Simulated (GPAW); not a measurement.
**O K ELNES/XANES of InHO2 (Pnnm) from DFT**

What does one-electron theory with a core hole give for the O K edge of InHO2 (Pnnm)?

Program: GPAW 26.7.0. Level of theory: X-ray absorption from dipole matrix elements to empty bands, plane-wave PAW LDA. Results are calculated unless marked as measured.

Most raw output is cut from this account.

**1. Starting point**

Symmetry: Pnnm, No. 58, orthorhombic system. Conventional cell: a = 4.524 Å, b = 5.281 Å, c = 3.289 Å, α = 90.00°, β = 90.00°, γ = 90.00°. In has 6 O at 2.19 Å nearest. Nearest to O lie 1 H at 1.21 Å and 3 In at 2.19 Å. H has 2 O at 1.21 Å nearest. Farther neighbours and most contacts between anions are not listed.

As a file:

```xyz
8
Lattice="4.5239 0.0000 0.0000 0.0000 5.2806 0.0000 0.0000 0.0000 3.2885" Properties=species:S:1:pos:R:3 pbc="T T T"
In    0.0000    0.0000    0.0000
In    2.2620    2.6403    1.6443
O     3.5271    3.3301    0.0000
O     0.9968    1.9505    0.0000
O     3.2588    0.6898    1.6443
O     1.2651    4.5908    1.6443
H     0.0000    2.6403    0.0000
H     2.2620    0.0000    1.6443
```

**2. The field without a hole**

The ground state comes first: it tells whether the system has a gap, which decides how the excited electron is treated.

Input file scf.py:

```python
import numpy as np
from ase import Atoms
from ase.parallel import parprint, paropen
from gpaw import GPAW, PW, FermiDirac, Mixer, MixerDif, setup_paths
from gpaw.test import gen
setup_paths.insert(0, '.')
gen('O', name='nch1s', xcname='LDA', corehole=(1, 0, 0), write_xml=True)
from gpaw.mpi import world
world.barrier()

atoms = Atoms('In2O4H2',
    cell=[[4.52393272, 0, 0],
     [0, 5.28057867, 0],
     [0, 0, 3.28850539]],
    scaled_positions=[[0, 0, 0],
     [0.5, 0.5, 0.5],
     [0.77965593, 0.63063137, 0],
     [0.22034407, 0.36936863, 0],
     [0.72034407, 0.13063137, 0.5],
     [0.27965593, 0.86936863, 0.5],
     [0, 0.5, 0],
     [0.5, 0, 0.5]],
    pbc=True)
atoms.calc = calc = GPAW(legacy_gpaw=True, mode=PW(500), xc='LDA', setups={2: 'nch1s'},
    kpts={'size': (6, 5, 8), 'gamma': True}, occupations=FermiDirac(0.05),
    charge=0, mixer=Mixer(0.1, 5, 50), maxiter=150,
    convergence={'density': 0.0001}, txt='scf.txt')
energy = atoms.get_potential_energy() + calc.get_reference_energy()
ef = calc.get_fermi_level()
out = dict(energy=energy, fermi=ef, forces=atoms.get_forces().tolist())
parprint(f'all-electron energy {energy:.4f} eV, Fermi level {ef:.4f} eV')
ev = np.array([[calc.get_eigenvalues(k, s) for k in range(len(calc.get_ibz_k_points()))] for s in range(calc.get_number_of_spins())])
out['homo'], out['lumo'], out['counts'] = ev[ev < ef].max(), ev[ev > ef].min(), sorted(set((ev < ef).sum((0, 2)).tolist()))
out['filled'] = (ev[:, 0] < ef).sum(1).tolist()
import json
with paropen('out.json', 'w') as f:
    json.dump(out, f)
```

Run with:

```sh
OMP_NUM_THREADS=1 mpirun -n 4 gpaw python scf.py
```

Wall time 25 s (4 MPI ranks of Arm Neoverse V2, shared host); peak memory 0.23 GiB.

The mesh shows a gap of 1.90 eV, so the hole is first treated in a charged cell, without the excited electron.

**3. Spectrum without a core hole, O atom 3**

This cheap baseline ignores the attraction of the hole: it shows the absorber's empty states as they are in the ground state. The data set with a hole of occupation 0 only carries the core orbital.

The absorber has 1 H at 1.21 Å and 3 In at 2.19 Å (distorted tetrahedral, site symmetry m).

Input file xas.py:

```python
import numpy as np
from ase import Atoms
from ase.parallel import parprint, paropen
from gpaw import GPAW, PW, FermiDirac, Mixer, MixerDif, setup_paths
from gpaw.test import gen
setup_paths.insert(0, '.')
gen('O', name='nch1s', xcname='LDA', corehole=(1, 0, 0), write_xml=True)
from gpaw.mpi import world
world.barrier()

atoms = Atoms('In2O4H2',
    cell=[[4.52393272, 0, 0],
     [0, 5.28057867, 0],
     [0, 0, 3.28850539]],
    scaled_positions=[[0, 0, 0],
     [0.5, 0.5, 0.5],
     [0.77965593, 0.63063137, 0],
     [0.22034407, 0.36936863, 0],
     [0.72034407, 0.13063137, 0.5],
     [0.27965593, 0.86936863, 0.5],
     [0, 0.5, 0],
     [0.5, 0, 0.5]],
    pbc=True)
atoms.calc = calc = GPAW(legacy_gpaw=True, mode=PW(500), xc='LDA', setups={2: 'nch1s'},
    kpts={'size': (6, 5, 8), 'gamma': True}, occupations=FermiDirac(0.02),
    charge=0, mixer=Mixer(0.1, 5, 50), maxiter=150,
    convergence={'density': 0.0001}, txt='scf.txt')
energy = atoms.get_potential_energy() + calc.get_reference_energy()
ef = calc.get_fermi_level()
out = dict(energy=energy, fermi=ef, forces=atoms.get_forces().tolist())
parprint(f'all-electron energy {energy:.4f} eV, Fermi level {ef:.4f} eV')
ev = np.array([[calc.get_eigenvalues(k, s) for k in range(len(calc.get_ibz_k_points()))] for s in range(calc.get_number_of_spins())])
out['homo'], out['lumo'], out['counts'] = ev[ev < ef].max(), ev[ev > ef].min(), sorted(set((ev < ef).sum((0, 2)).tolist()))
out['filled'] = (ev[:, 0] < ef).sum(1).tolist()

from ase.units import Ha
from gpaw.xas import dipole_matrix_elements
nb = int(calc.get_number_of_electrons() / 2) + 50
top, nb = nb, nb + 8 + nb // 12
nscf = calc.fixed_density(kpts={'size': (5, 4, 7), 'gamma': True}, nbands=nb,
    convergence={'bands': top, 'eigenstates': 1e-5}, maxiter=60, txt='nscf.txt')
cell = atoms.cell.array
ops = [cell.T @ U.T @ np.linalg.inv(cell.T) for U in nscf.wfs.kd.symmetry.op_scc]
filled = [26]  # bands filled in the ground state, by spin
E = np.arange(-25, 34, 0.1)
fwhm = np.interp(E, [4, 25], [0.9, 3.5])
Y, X, zero, highest = 0, 0, 1e9, 1e9
for spin in range(nscf.get_number_of_spins()):
    wfs = nscf.wfs
    A = dipole_matrix_elements(wfs.setups[2])
    eps = np.zeros((wfs.kd.nibzkpts, nb))
    d = np.zeros((3, A.shape[1], wfs.kd.nibzkpts, nb), complex)
    for kpt in wfs.kpt_u:
        if kpt.s == spin and 2 in kpt.P_ani:
            eps[kpt.k] = kpt.eps_n * Ha
            d[:, :, kpt.k] = (kpt.weight * wfs.nspins / 2) ** 0.5 * np.inner(A, kpt.P_ani[2])
    world.sum(eps)
    world.sum(d)
    T = np.einsum('amkn,bmkn->abkn', d, d.conj()).real
    T = sum(np.einsum('ai,ijkn,bj->abkn', R, T, R) for R in ops) / len(ops)
    empty = np.ones_like(eps, bool) & (np.arange(nb) >= filled[spin])
    zero, highest = min(zero, eps[empty].min()), min(highest, eps[:, top - 1].min())
    lines = [(eps, T, empty)] if spin == 0 else lines + [(eps, T, empty)]
for eps, T, empty in lines:
    f = np.einsum('aakn->akn', T).reshape(3, -1)
    x = eps.ravel() - zero
    w = np.interp(x, E, fwhm) / 2.35482
    g = np.exp(-0.5 * ((E[:, None] - x) / w) ** 2) / (w * (2 * np.pi) ** 0.5)
    Y = Y + (f * empty.ravel()) @ g.T
    X = X + (f * ~empty.ravel()) @ g.T
out.update(E=E.round(2).tolist(), xas=Y.tolist(), xes=X.tolist(), zero=zero, valid=highest - zero, nk=len(eps), nb=nb)
for i in range(0, len(E), 10):
    parprint(f'{E[i]:7.2f}', *(f'{v:10.3e}' for v in Y[:, i]))
import json
with paropen('out.json', 'w') as f:
    json.dump(out, f)
```

Run with:

```sh
OMP_NUM_THREADS=1 mpirun -n 4 gpaw python xas.py
```

Run time: 48 s. Hardware: 4 MPI ranks; peak memory 0.32 GiB.

The O K spectrum, O atom 3, no core hole (energy from the lowest empty level; intensity scaled to a mean of 1 over the first 20 eV; polarised curves are means over the symmetry-equivalent atoms):

| E (eV) | isotropic | ε ∥ x | ε ∥ y | ε ∥ z |
| --- | --- | --- | --- | --- |
| -2.00 | 0.00 | 0.00 | 0.00 | 0.00 |
| -1.25 | 0.00 | 0.00 | 0.00 | 0.00 |
| -0.50 | 0.00 | 0.00 | 0.00 | 0.00 |
| 0.25 | 0.01 | 0.02 | 0.01 | 0.01 |
| 1.00 | 0.09 | 0.11 | 0.08 | 0.07 |
| 1.75 | 0.22 | 0.26 | 0.21 | 0.19 |
| 2.50 | 0.42 | 0.47 | 0.33 | 0.46 |
| 3.25 | 0.94 | 0.84 | 0.99 | 0.98 |
| 4.00 | 1.79 | 1.19 | 1.69 | 2.49 |
| 4.75 | 1.36 | 0.84 | 1.43 | 1.82 |
| 5.50 | 0.67 | 0.47 | 0.63 | 0.92 |
| 6.25 | 0.84 | 0.53 | 0.70 | 1.30 |
| 7.00 | 1.06 | 0.59 | 0.94 | 1.65 |
| 7.75 | 1.48 | 0.93 | 1.42 | 2.09 |
| 8.50 | 2.22 | 1.62 | 2.33 | 2.71 |
| 9.25 | 2.16 | 1.84 | 2.57 | 2.07 |
| 10.00 | 1.74 | 1.79 | 2.09 | 1.36 |
| 10.75 | 1.61 | 2.21 | 1.64 | 0.98 |
| 11.50 | 1.74 | 2.93 | 1.56 | 0.72 |
| 12.25 | 1.77 | 3.26 | 1.51 | 0.54 |
| 13.00 | 1.42 | 2.62 | 1.21 | 0.42 |
| 13.75 | 0.93 | 1.48 | 0.88 | 0.41 |
| 14.50 | 0.67 | 0.76 | 0.70 | 0.55 |
| 15.25 | 0.62 | 0.52 | 0.64 | 0.69 |
| 16.00 | 0.58 | 0.46 | 0.62 | 0.66 |
| 16.75 | 0.51 | 0.43 | 0.57 | 0.53 |
| 17.50 | 0.46 | 0.43 | 0.52 | 0.42 |
| 18.25 | 0.45 | 0.47 | 0.49 | 0.40 |
| 19.00 | 0.45 | 0.50 | 0.45 | 0.41 |
| 19.75 | 0.45 | 0.51 | 0.43 | 0.42 |
| 20.50 | 0.46 | 0.50 | 0.43 | 0.43 |
| 21.25 | 0.48 | 0.51 | 0.46 | 0.46 |
| 22.00 | 0.53 | 0.55 | 0.52 | 0.51 |
| 22.75 | 0.60 | 0.61 | 0.59 | 0.59 |
| 23.50 | 0.68 | 0.67 | 0.66 | 0.71 |
| 24.25 | 0.78 | 0.72 | 0.73 | 0.89 |
| 25.00 | 0.89 | 0.74 | 0.79 | 1.12 |
| 25.75 | 0.99 | 0.76 | 0.84 | 1.36 |
| 26.50 | 1.05 | 0.78 | 0.88 | 1.50 |
| 27.25 | 1.06 | 0.78 | 0.92 | 1.47 |
| 28.00 | 1.00 | 0.78 | 0.96 | 1.27 |
| 28.75 | 0.93 | 0.77 | 1.01 | 0.99 |
| 29.50 | 0.86 | 0.75 | 1.06 | 0.77 |
| 30.25 | 0.83 | 0.74 | 1.09 | 0.67 |
| 31.00 | 0.83 | 0.75 | 1.07 | 0.68 |
| 31.75 | 0.83 | 0.76 | 1.00 | 0.74 |

Main maxima below 24 eV (height): 4.1 eV (1.82), 8.8 eV (2.30) and 12.0 eV (1.79). A K edge sees empty p states on the absorber.

The same matrix elements for filled bands give the O K emission of O atom 3 (ground-state approximation; energy from the lowest empty level, largest value 1):

| E (eV) | emission |
| --- | --- |
| -24.00 | 0.00 |
| -23.25 | 0.00 |
| -22.50 | 0.00 |
| -21.75 | 0.00 |
| -21.00 | 0.00 |
| -20.25 | 0.00 |
| -19.50 | 0.00 |
| -18.75 | 0.00 |
| -18.00 | 0.00 |
| -17.25 | 0.00 |
| -16.50 | 0.00 |
| -15.75 | 0.00 |
| -15.00 | 0.00 |
| -14.25 | 0.01 |
| -13.50 | 0.03 |
| -12.75 | 0.01 |
| -12.00 | 0.00 |
| -11.25 | 0.00 |
| -10.50 | 0.00 |
| -9.75 | 0.00 |
| -9.00 | 0.00 |
| -8.25 | 0.04 |
| -7.50 | 0.28 |
| -6.75 | 0.28 |
| -6.00 | 0.18 |
| -5.25 | 0.25 |
| -4.50 | 0.41 |
| -3.75 | 0.52 |
| -3.00 | 0.68 |
| -2.25 | 0.97 |
| -1.50 | 0.19 |
| -0.75 | 0.00 |
| 0.00 | 0.00 |
| 0.75 | 0.00 |
| 1.50 | 0.00 |
| 2.25 | 0.00 |
| 3.00 | 0.00 |

Emission maxima: -7.2 eV (0.33) and -2.4 eV (1.00).

**4. Supercell without a hole, the energy reference**

The photon energy needs a difference of total energies, so the cell and mesh of the coming hole run are first run without a hole.

Input file scf.py:

```python
import numpy as np
from ase import Atoms
from ase.parallel import parprint, paropen
from gpaw import GPAW, PW, FermiDirac, Mixer, MixerDif, setup_paths
from gpaw.test import gen
setup_paths.insert(0, '.')
gen('O', name='nch1s', xcname='LDA', corehole=(1, 0, 0), write_xml=True)
from gpaw.mpi import world
world.barrier()

atoms = Atoms('In8O16H8',
    cell=[[-4.52393272, 5.28057867, 0],
     [-4.52393272, -5.28057867, 0],
     [4.52393272, 0, 6.57701078]],
    scaled_positions=[[0, 0, 0],
     [0.5, 0.5, 0],
     [0.25, 0.25, 0.5],
     [0.75, 0.75, 0.5],
     [0.125, 0.625, 0.25],
     [0.625, 0.125, 0.25],
     [0.375, 0.875, 0.75],
     [0.875, 0.375, 0.75],
     [0.92548772, 0.29485635, 0],
     [0.42548772, 0.79485635, 0],
     [0.17548772, 0.54485635, 0.5],
     [0.67548772, 0.04485635, 0.5],
     [0.07451228, 0.70514365, 0],
     [0.57451228, 0.20514365, 0],
     [0.32451228, 0.95514365, 0.5],
     [0.82451228, 0.45514365, 0.5],
     [0.83014365, 0.69951228, 0.25],
     [0.33014365, 0.19951228, 0.25],
     [0.08014365, 0.94951228, 0.75],
     [0.58014365, 0.44951228, 0.75],
     [0.41985635, 0.55048772, 0.25],
     [0.91985635, 0.05048772, 0.25],
     [0.66985635, 0.80048772, 0.75],
     [0.16985635, 0.30048772, 0.75],
     [0.25, 0.75, 0],
     [0.75, 0.25, 0],
     [0.5, 0, 0.5],
     [0, 0.5, 0.5],
     [0.875, 0.875, 0.25],
     [0.375, 0.375, 0.25],
     [0.125, 0.125, 0.75],
     [0.625, 0.625, 0.75]],
    pbc=True)
atoms.calc = calc = GPAW(legacy_gpaw=True, mode=PW(500), xc='LDA', setups={8: 'nch1s'},
    kpts={'size': (3, 3, 3), 'gamma': True}, occupations=FermiDirac(0.02),
    charge=0, mixer=Mixer(0.1, 5, 50), maxiter=150,
    convergence={'density': 0.0001}, txt='scf.txt')
energy = atoms.get_potential_energy() + calc.get_reference_energy()
ef = calc.get_fermi_level()
out = dict(energy=energy, fermi=ef, forces=atoms.get_forces().tolist())
parprint(f'all-electron energy {energy:.4f} eV, Fermi level {ef:.4f} eV')
ev = np.array([[calc.get_eigenvalues(k, s) for k in range(len(calc.get_ibz_k_points()))] for s in range(calc.get_number_of_spins())])
out['homo'], out['lumo'], out['counts'] = ev[ev < ef].max(), ev[ev > ef].min(), sorted(set((ev < ef).sum((0, 2)).tolist()))
out['filled'] = (ev[:, 0] < ef).sum(1).tolist()
import json
with paropen('out.json', 'w') as f:
    json.dump(out, f)
```

Run with:

```sh
OMP_NUM_THREADS=1 mpirun -n 4 gpaw python scf.py
```

Run time: 98 s. Hardware: 4 MPI ranks; peak memory 0.4 GiB.

Reference energy: -1311409.310 eV with the cores included.

**5. Spectrum with FCH, O atom 3**

The holes are 7.0 Å apart. In GPAW the data set carries the hole's charge, so charge=0 means a charged cell and charge=-1 a neutral one. The excited electron is left out and a uniform background balances the charge. After the field has converged, empty bands are computed with the density fixed and the dipole matrix elements are summed.

Input file xas.py:

```python
import numpy as np
from ase import Atoms
from ase.parallel import parprint, paropen
from gpaw import GPAW, PW, FermiDirac, Mixer, MixerDif, setup_paths
from gpaw.test import gen
setup_paths.insert(0, '.')
gen('O', name='fch1s', xcname='LDA', corehole=(1, 0, 1), write_xml=True)
from gpaw.mpi import world
world.barrier()

atoms = Atoms('In8O16H8',
    cell=[[-4.52393272, 5.28057867, 0],
     [-4.52393272, -5.28057867, 0],
     [4.52393272, 0, 6.57701078]],
    scaled_positions=[[0, 0, 0],
     [0.5, 0.5, 0],
     [0.25, 0.25, 0.5],
     [0.75, 0.75, 0.5],
     [0.125, 0.625, 0.25],
     [0.625, 0.125, 0.25],
     [0.375, 0.875, 0.75],
     [0.875, 0.375, 0.75],
     [0.92548772, 0.29485635, 0],
     [0.42548772, 0.79485635, 0],
     [0.17548772, 0.54485635, 0.5],
     [0.67548772, 0.04485635, 0.5],
     [0.07451228, 0.70514365, 0],
     [0.57451228, 0.20514365, 0],
     [0.32451228, 0.95514365, 0.5],
     [0.82451228, 0.45514365, 0.5],
     [0.83014365, 0.69951228, 0.25],
     [0.33014365, 0.19951228, 0.25],
     [0.08014365, 0.94951228, 0.75],
     [0.58014365, 0.44951228, 0.75],
     [0.41985635, 0.55048772, 0.25],
     [0.91985635, 0.05048772, 0.25],
     [0.66985635, 0.80048772, 0.75],
     [0.16985635, 0.30048772, 0.75],
     [0.25, 0.75, 0],
     [0.75, 0.25, 0],
     [0.5, 0, 0.5],
     [0, 0.5, 0.5],
     [0.875, 0.875, 0.25],
     [0.375, 0.375, 0.25],
     [0.125, 0.125, 0.75],
     [0.625, 0.625, 0.75]],
    pbc=True)
atoms.calc = calc = GPAW(legacy_gpaw=True, mode=PW(500), xc='LDA', setups={8: 'fch1s'},
    kpts={'size': (3, 3, 3), 'gamma': True}, occupations=FermiDirac(0.02),
    charge=0, mixer=Mixer(0.1, 5, 50), maxiter=150,
    convergence={'density': 0.0001}, txt='scf.txt')
energy = atoms.get_potential_energy() + calc.get_reference_energy()
ef = calc.get_fermi_level()
out = dict(energy=energy, fermi=ef, forces=atoms.get_forces().tolist())
parprint(f'all-electron energy {energy:.4f} eV, Fermi level {ef:.4f} eV')
ev = np.array([[calc.get_eigenvalues(k, s) for k in range(len(calc.get_ibz_k_points()))] for s in range(calc.get_number_of_spins())])
out['homo'], out['lumo'], out['counts'] = ev[ev < ef].max(), ev[ev > ef].min(), sorted(set((ev < ef).sum((0, 2)).tolist()))
out['filled'] = (ev[:, 0] < ef).sum(1).tolist()

from ase.units import Ha
from gpaw.xas import dipole_matrix_elements
nb = int(calc.get_number_of_electrons() / 2) + 189
top, nb = nb, nb + 8 + nb // 12
nscf = calc.fixed_density(kpts={'size': (4, 4, 4), 'gamma': True}, nbands=nb,
    convergence={'bands': top, 'eigenstates': 1e-5}, maxiter=60, txt='nscf.txt')
cell = atoms.cell.array
ops = [cell.T @ U.T @ np.linalg.inv(cell.T) for U in nscf.wfs.kd.symmetry.op_scc]
filled = [104]  # bands filled in the ground state, by spin
E = np.arange(-6, 34, 0.1)
fwhm = np.interp(E, [4, 25], [0.9, 3.5])
Y, X, zero, highest = 0, 0, 1e9, 1e9
for spin in range(nscf.get_number_of_spins()):
    wfs = nscf.wfs
    A = dipole_matrix_elements(wfs.setups[8])
    eps = np.zeros((wfs.kd.nibzkpts, nb))
    d = np.zeros((3, A.shape[1], wfs.kd.nibzkpts, nb), complex)
    for kpt in wfs.kpt_u:
        if kpt.s == spin and 8 in kpt.P_ani:
            eps[kpt.k] = kpt.eps_n * Ha
            d[:, :, kpt.k] = (kpt.weight * wfs.nspins / 2) ** 0.5 * np.inner(A, kpt.P_ani[8])
    world.sum(eps)
    world.sum(d)
    T = np.einsum('amkn,bmkn->abkn', d, d.conj()).real
    T = sum(np.einsum('ai,ijkn,bj->abkn', R, T, R) for R in ops) / len(ops)
    empty = np.ones_like(eps, bool) & (np.arange(nb) >= filled[spin])
    zero, highest = min(zero, eps[empty].min()), min(highest, eps[:, top - 1].min())
    lines = [(eps, T, empty)] if spin == 0 else lines + [(eps, T, empty)]
for eps, T, empty in lines:
    f = np.einsum('aakn->akn', T).reshape(3, -1)
    x = eps.ravel() - zero
    w = np.interp(x, E, fwhm) / 2.35482
    g = np.exp(-0.5 * ((E[:, None] - x) / w) ** 2) / (w * (2 * np.pi) ** 0.5)
    Y = Y + (f * empty.ravel()) @ g.T
    X = X + (f * ~empty.ravel()) @ g.T
out.update(E=E.round(2).tolist(), xas=Y.tolist(), xes=X.tolist(), zero=zero, valid=highest - zero, nk=len(eps), nb=nb)
for i in range(0, len(E), 10):
    parprint(f'{E[i]:7.2f}', *(f'{v:10.3e}' for v in Y[:, i]))
import json
with paropen('out.json', 'w') as f:
    json.dump(out, f)
```

Run with:

```sh
OMP_NUM_THREADS=1 mpirun -n 4 gpaw python xas.py
```

It took 12 min on 4 MPI ranks; peak memory 0.94 GiB.

The O K spectrum, O atom 3, full core hole (charged cell) (energy from the lowest empty level; intensity scaled to a mean of 1 over the first 20 eV; polarised curves are means over the symmetry-equivalent atoms):

| E (eV) | isotropic | ε ∥ x | ε ∥ y | ε ∥ z |
| --- | --- | --- | --- | --- |
| -2.0 | 0.00 | 0.00 | 0.00 | 0.00 |
| -1.0 | 0.00 | 0.00 | 0.00 | 0.00 |
| 0.0 | 0.00 | 0.01 | 0.00 | 0.00 |
| 1.0 | 0.07 | 0.09 | 0.06 | 0.05 |
| 2.0 | 0.34 | 0.41 | 0.31 | 0.30 |
| 3.0 | 1.66 | 1.25 | 1.61 | 2.12 |
| 4.0 | 1.89 | 1.12 | 1.87 | 2.66 |
| 5.0 | 0.79 | 0.69 | 0.80 | 0.88 |
| 6.0 | 1.09 | 0.88 | 0.94 | 1.45 |
| 7.0 | 1.78 | 1.42 | 1.91 | 2.01 |
| 8.0 | 2.38 | 2.62 | 2.60 | 1.92 |
| 9.0 | 2.30 | 3.32 | 2.43 | 1.15 |
| 10.0 | 2.13 | 3.70 | 2.01 | 0.69 |
| 11.0 | 1.27 | 2.18 | 1.11 | 0.52 |
| 12.0 | 0.70 | 1.03 | 0.65 | 0.41 |
| 13.0 | 0.46 | 0.55 | 0.44 | 0.37 |
| 14.0 | 0.38 | 0.28 | 0.39 | 0.47 |
| 15.0 | 0.47 | 0.26 | 0.46 | 0.68 |
| 16.0 | 0.49 | 0.30 | 0.50 | 0.67 |
| 17.0 | 0.45 | 0.35 | 0.50 | 0.50 |
| 18.0 | 0.47 | 0.45 | 0.51 | 0.45 |
| 19.0 | 0.51 | 0.53 | 0.51 | 0.49 |
| 20.0 | 0.55 | 0.57 | 0.53 | 0.56 |
| 21.0 | 0.63 | 0.61 | 0.60 | 0.67 |
| 22.0 | 0.76 | 0.71 | 0.73 | 0.85 |
| 23.0 | 0.94 | 0.82 | 0.88 | 1.11 |
| 24.0 | 1.12 | 0.90 | 1.02 | 1.44 |
| 25.0 | 1.25 | 0.93 | 1.12 | 1.70 |
| 26.0 | 1.28 | 0.95 | 1.16 | 1.74 |
| 27.0 | 1.20 | 0.96 | 1.17 | 1.47 |
| 28.0 | 1.05 | 0.92 | 1.18 | 1.04 |
| 29.0 | 0.92 | 0.86 | 1.18 | 0.70 |
| 30.0 | 0.85 | 0.82 | 1.14 | 0.60 |
| 31.0 | 0.84 | 0.81 | 1.02 | 0.69 |
| 32.0 | 0.82 | 0.81 | 0.87 | 0.78 |

Main maxima below 24 eV (height): 3.5 eV (2.41), 8.3 eV (2.43) and 15.7 eV (0.50). 

The hole costs E(hole) − E(ground) = 527.49 eV, and the lowest empty level of the hole cell on the spectrum's mesh lies at 6.20 eV, which puts the zero at 533.69 eV. One term is added: -8.83 eV, since the hole is spin-paired here and a spin-polarised one costs that much less in the free atom (computed apart). The photon energy is then 524.86 eV. The functional and the charged cell's background leave an error in such absolute values: in the free atom LDA prices this hole 4.1 eV below PBE (computed apart), and PBE is itself good to a few eV.

**6. Excitation energy, O atom 3**

With the excited electron kept in the cell the system stays neutral, and the energy difference is an excitation energy by itself. In a small cell that electron takes up a good share of the lowest empty band, or all of one, which shifts the value from the true onset.

Changed against the first core-hole run: core hole to XCH, with the smearing that suits a partly filled band.

Changes to scf.py since step 4:

```diff
@@ -6,3 +6,3 @@
 setup_paths.insert(0, '.')
-gen('O', name='nch1s', xcname='LDA', corehole=(1, 0, 0), write_xml=True)
+gen('O', name='fch1s', xcname='LDA', corehole=(1, 0, 1), write_xml=True)
 from gpaw.mpi import world
@@ -47,5 +47,5 @@
     pbc=True)
-atoms.calc = calc = GPAW(legacy_gpaw=True, mode=PW(500), xc='LDA', setups={8: 'nch1s'},
-    kpts={'size': (3, 3, 3), 'gamma': True}, occupations=FermiDirac(0.02),
-    charge=0, mixer=Mixer(0.1, 5, 50), maxiter=150,
+atoms.calc = calc = GPAW(legacy_gpaw=True, mode=PW(500), xc='LDA', setups={8: 'fch1s'},
+    kpts={'size': (3, 3, 3), 'gamma': True}, occupations=FermiDirac(0.04),
+    charge=-1, mixer=Mixer(0.1, 5, 50), maxiter=150,
     convergence={'density': 0.0001}, txt='scf.txt')
```

Run with:

```sh
OMP_NUM_THREADS=1 mpirun -n 4 gpaw python scf.py
```

Run time: 2 min. Hardware: 4 MPI ranks; peak memory 0.41 GiB; 8.1 min of CPU time.

The total-energy difference is 534.88 eV. With the free-atom term of -8.83 eV for this edge, the photon energy is 526.05 eV.

(Part 1 of 2 ends here.)

[Logs are printed without paths, hosts, clocks, repeated set-up lines and the standing remarks that a program may print on its own settings, such as how far it seeks lower states.]

[Hosts, paths, dates, database ids (printed as entryN), source tags and the programs' standing remarks are cut or masked in the printed files.]

[Lists of maxima count a maximum above −3 eV only where it reaches 4 % of the highest in the window and stands out from its surroundings by 2 % of it (1.5 % where it reaches 55 %); shoulders and weaker maxima are passed over, and of the rest the first, up to two pre-edge ones and the few strongest are named.]
